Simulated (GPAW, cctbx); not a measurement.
## Bonding in BaPbO3 as X-rays see it

Aim: compute the bonding part of the density of BaPbO3, find which reflections carry it, and see how it biases an ordinary refinement.

The structure was built from the perovskite structure type, with a starting volume within about 10 % of a database entry's, and then relaxed; it need not be the stable form. All numbers below are calculated.

### 1. Find the equilibrium geometry

The density hangs on the geometry, so cell and atoms are relaxed first, with the symmetry held. The cutoff is set higher than for the density because stress converges slowly with plane waves.

Settings: GPAW 26.7.0, PBE, 900 eV, 3×3×3 k-points, Fermi–Dirac width 0.05 eV, BFGS to 0.03 eV/Å.

```text
cell
1.0
     4.478756934    0.000000000    0.000000000
     0.000000000    4.478756934    0.000000000
     0.000000000    0.000000000    4.478756934
Ba Pb O
1 1 3
Direct
0.000000000 0.000000000 0.000000000
0.500000000 0.500000000 0.500000000
0.000000000 0.500000000 0.500000000
0.500000000 0.000000000 0.500000000
0.500000000 0.500000000 0.000000000
```

```console
$ OMP_NUM_THREADS=1 mpirun -n 4 gpaw python run.py > gpaw.log
```

```text
BFGS:    0      -29.474860        0.850964
BFGS:    1      -29.504765        0.791068
BFGS:    2      -29.674222        0.077678
BFGS:    3      -29.675500        0.010208
cell  4.3475 4.3475 4.3475  90.00 90.00 90.00
volume 82.170 A^3, largest force 0.000 eV/A, largest stress 0.10 GPa
```

After 3 steps the volume has changed by -8.5 % and the energy by -0.201 eV; the largest stress left is 0.10 GPa. It took 20 s on 4 cores of Intel(R) Xeon(R) Platinum 8375C CPU @ 2.90GHz (Ice Lake) (shared host), peak memory 1 GiB.

Relaxed structure: Pm-3m (no. 221), a = 4.3475 Å, b = 4.3475 Å, c = 4.3475 Å, α = 90.00°, β = 90.00°, γ = 90.00°.

| atom | mult. | x | y | z |
| --- | --- | --- | --- | --- |
| Pb1 | 1 | 1/2 | 1/2 | 1/2 |
| Ba1 | 1 | 0 | 0 | 0 |
| O1 | 3 | 0 | 1/2 | 1/2 |

### 2. The all-electron density

X-rays see the whole electron density, so the PAW density is rebuilt with its core regions. Subtracting spherical free atoms from the same code cancels the cores and leaves the deformation density Δρ, the part due to bonding.

Settings: PBE, 550 eV, 4×4×4 k-points, Fermi–Dirac width 0.05 eV; primitive cell of 5 atoms.

```console
$ OMP_NUM_THREADS=1 mpirun -n 4 gpaw python run.py > gpaw.log
```

```text
|iter:   1|       0s |  -32.551439 | +0.35 |       |
|iter:   2|       0s |  -31.577613 | -1.18 | -0.93 |
|iter:   3|       0s |  -29.083821 | -0.52 | -0.99 |
...
|iter:   7|       1s |  -29.069215c| -5.15 | -3.12 |
|iter:   8|       2s |  -29.069218c| -6.39 | -3.92 |
|iter:   9|       2s |  -29.069219c| -7.42c| -4.48c|
```

```text
grid (48, 48, 48)  electrons 162.000  moved by bonding 1.481 e
deformation density beyond 0.5 A of the nuclei: max 0.225, min -0.125 e/A^3
atom        x       y       z   Voronoi charge  moment
Pb1    0.5000  0.5000  0.5000      0.585       0.00
Ba2    0.0000  0.0000  0.0000      0.210       0.00
O 3    0.0000  0.5000  0.5000     -0.265       0.00
O 4    0.5000  0.0000  0.5000     -0.265       0.00
O 5    0.5000  0.5000  0.0000     -0.265       0.00
mean inner potential of superposed free atoms 21.249 V
total magnetic moment 0.000 muB
```

Deformation density in a plane through the shortest contact of the Pb atom at the origin, in 0.01 e/Å³ (clipped at ±99); x from -1.6 to 3.8 Å, y from 2.4 down to -2.4 Å:

```text
 -2   0   7  16   .   .  16   7   0  -2  -3  -3  -2   0   6  15
 -2   0   7  18   .   .  18   7   0  -2  -3  -3  -2   0   7  17
 -2  -1   3   7   5   5   7   2  -1  -2  -2  -2  -2  -1   2   7
 -1  -2  -3   0   4   4  -1  -3  -2  -1   0   0  -1  -2  -3  -1
  4  -2  -7 -11  -6  -7 -11  -7  -2   5   8   8   5  -1  -6 -11
  8   2  -9   0   .   .  -1  -9   3   8   .   .   8   4  -8  -3
  2   5  -7  16   .   .  15  -8   6   0   .   .  -4   6  -7  13
  8   2  -9   0   .   .  -1  -9   3   8   .   .   8   4  -8  -3
  4  -2  -7 -11  -6  -7 -11  -7  -2   5   8   8   5  -1  -6 -11
 -1  -2  -3   0   4   4  -1  -3  -2  -1   0   0  -1  -2  -3  -1
 -2  -1   3   7   5   5   7   2  -1  -2  -2  -2  -2  -1   2   7
 -2   0   7  18   .   .  18   7   0  -2  -3  -3  -2   0   7  17
 -2   0   7  16   .   .  16   7   0  -2  -3  -3  -2   0   6  15
```

Atoms in or within 0.15 Å of the plane: Pb (0.0, 0.0), O (2.2, 0.0), O (0.0, 2.2), O (0.0, -2.2) Å. Dots mark points within about 0.45 Å of a nucleus; large values next to them are atomic features.

O gains most (-0.27 e) and Pb loses most (+0.58 e); O is the most electronegative element, but the order of the others doesn't follow electronegativity. Such charges fall far short of formal ones, since overlapping free atoms already put density on their neighbours. Along the shortest contact from the Pb atom at the map's origin, Pb–O at 2.17 Å, Δρ is -0.01 e/Å³ at the midpoint; the highest value on the line, +0.17, lies at the edge of the range, 0.5 Å from Pb, and is an atomic rather than a bond feature: little piles up between the atoms. At the midpoints of other shortest contacts it is 0.00 (Ba–O, 3.07 Å) and -0.03 (O–O, 3.07 Å) e/Å³. Point values carry grid noise of about 0.01 e/Å³. The run needed 9 iterations, 7.6 s.

### 3. Structure factors

The Fourier components of Δρ, added to those of the free atoms, give the static X-ray structure factors; the Mott–Bethe relation turns them into the Fourier components V of the potential that fast electrons feel.

```text
static structure factors of the conventional cell: F in electrons, V (Mott-Bethe) in volts
   h  k  l      d  |F| table  |F| free   |F| DFT   change   |V| free  |V| DFT  change %
   0  1  0  4.3475    33.366    33.200    33.216    0.016     0.843    0.826     -2.0
   0  1  1  3.0741   113.364   113.364   112.900   -0.465     8.770    9.014      2.8
   1  1  1  2.5100     8.050     8.121     7.246   -0.875     2.151    1.844    -14.3
   0  2  0  2.1737   125.155   125.070   125.716    0.647     9.734    9.563     -1.8
   0  2  1  1.9443    28.646    28.574    28.860    0.286     1.144    1.084     -5.3
   1  2  1  1.7749    98.335    98.374    98.450    0.076     5.557    5.544     -0.2
   0  2  2  1.5371   108.456   108.445   108.519    0.074     7.058    7.048     -0.1
   1  2  2  1.4492    25.716    25.692    25.807    0.115     0.973    0.960     -1.4
   0  3  0  1.4492    25.716    25.692    25.726    0.034     0.973    0.969     -0.4
   0  3  1  1.3748    89.290    89.271    89.309    0.038     4.294    4.290     -0.1
   1  3  1  1.3108    11.872    11.840    11.987    0.147     0.943    0.957      1.5
   2  2  2  1.2550    97.885    97.876    97.832   -0.044     5.634    5.638      0.1
   0  3  2  1.2058    23.568    23.564    23.534   -0.030     0.846    0.849      0.3
   1  3  2  1.1619    82.757    82.707    82.733    0.026     3.561    3.560     -0.1
```

The largest X-ray change is -0.88 e on 111, 10.8 % of |F|. For electrons V goes as (Z − F)/g², and among components above 0.1 V the largest relative change is this: |V| of 111 moves by -14.3 % (2.15 to 1.84 V) against -10.8 % in |F|. The tabulated Hartree–Fock atoms differ from the free DFT atoms by up to 0.17 e, so the choice of reference atom matters too.

### 4. Convergence

Cutoff and k-mesh: one is changed at a time, to find what the result needs.

| run | ΔF 111 (e) | ΔF 020 (e) | ΔF 011 (e) | q(O) (e) | moved (e) | time |
| --- | --- | --- | --- | --- | --- | --- |
| 550 eV 4×4×4 | -0.875 | +0.647 | -0.465 | -0.265 | 1.481 | 7.6 s |
| 250 eV 4×4×4 | -0.429 | +0.142 | -0.342 | -0.229 | 2.099 | 5.2 s |
| 350 eV 4×4×4 | -0.770 | +0.527 | -0.437 | -0.255 | 1.589 | 6.3 s |
| 750 eV 4×4×4 | -0.879 | +0.651 | -0.466 | -0.265 | 1.474 | 9.2 s |
| 550 eV 2×2×2 | -0.861 | +0.655 | -0.441 | -0.253 | 1.445 | 6.9 s |
| 550 eV 3×3×3 | -0.873 | +0.648 | -0.461 | -0.264 | 1.475 | 6.8 s |

Within 0.02 e of the base on all three: 550 eV 3×3×3 and 750 eV 4×4×4. The largest error, 0.505 e, comes with 250 eV 4×4×4. The moved charge is off by up to 42 % among these runs. Times are from shared hosts.

### 5. What a spherical-atom refinement makes of it

Routine crystallography fits spherical atoms. To see the bias, intensities are simulated from tabulated atoms plus the DFT change ΔF, so that bonding alone can misfit (2776 reflections of the full sphere, merged to the counts below, to 0.5 Å, 1.5 % proportional noise plus counting noise, assumed isotropic U as listed, Δρ smeared by the mean U) and refined with cctbx over different ranges.

```
                    range  data      R1  GooF  U Pb1 (true 0.0036)  U Ba1 (true 0.0042)  U O1 (true 0.0079)  largest shift (Å)  Δρ max, min (e/Å³)
                 all data   100  0.0027  1.66               0.0036               0.0042              0.0079             0.0000         0.36, -0.44
 low resolution, d > 0.84    28  0.0034  2.68               0.0036               0.0042              0.0078             0.0000         0.22, -0.16
     high order, d < 0.75    64  0.0021  1.04               0.0036               0.0041              0.0078             0.0000         0.17, -0.30
occupancies free, d > 0.7    44  0.0034  1.76               0.0037               0.0041              0.0100             0.0000         0.15, -0.41
```

With all data GooF is 1.66, so the misfit of spherical atoms stands above the noise; the top residual peak lies 0.00 Å from O and 2.17 Å from Pb, on the atom. No U is off by more than 3 s.u. at low resolution. Symmetry fixes every coordinate, so the shifts are zero by construction. With Pb1 held at 1 and the scale free, the other occupancies refine to Ba1 0.997(0.002) and O1 1.046(0.009), on sites that are all full: they absorb part of the misfit, and only ratios to the fixed site mean anything.

### 6. Answer

Bonding moves 1.48 e in the primitive cell of BaPbO3 and changes the structure factors of the conventional cell in the table above by at most 0.88 e (111, 10.8 %). The shortest bond, Pb–O, has Δρ = -0.01 e/Å³ at its midpoint. Within 0.02 e of the base on all three: 550 eV 3×3×3 and 750 eV 4×4×4. The largest error, 0.505 e, comes with 250 eV 4×4×4. The moved charge is off by up to 42 % among these runs. With all data GooF is 1.66, so the misfit of spherical atoms stands above the noise. Limits: static density, frozen cores, no spin–orbit coupling.

[Outputs are excerpts: Python notices, other lines and further rows are left out; steps that failed or that the build refused (PBEsol, TPSS) are not shown.]

[Logs are printed without paths, hosts, clocks, repeated set-up lines and the standing remarks that a program may print on its own settings, such as how far it seeks lower states.]
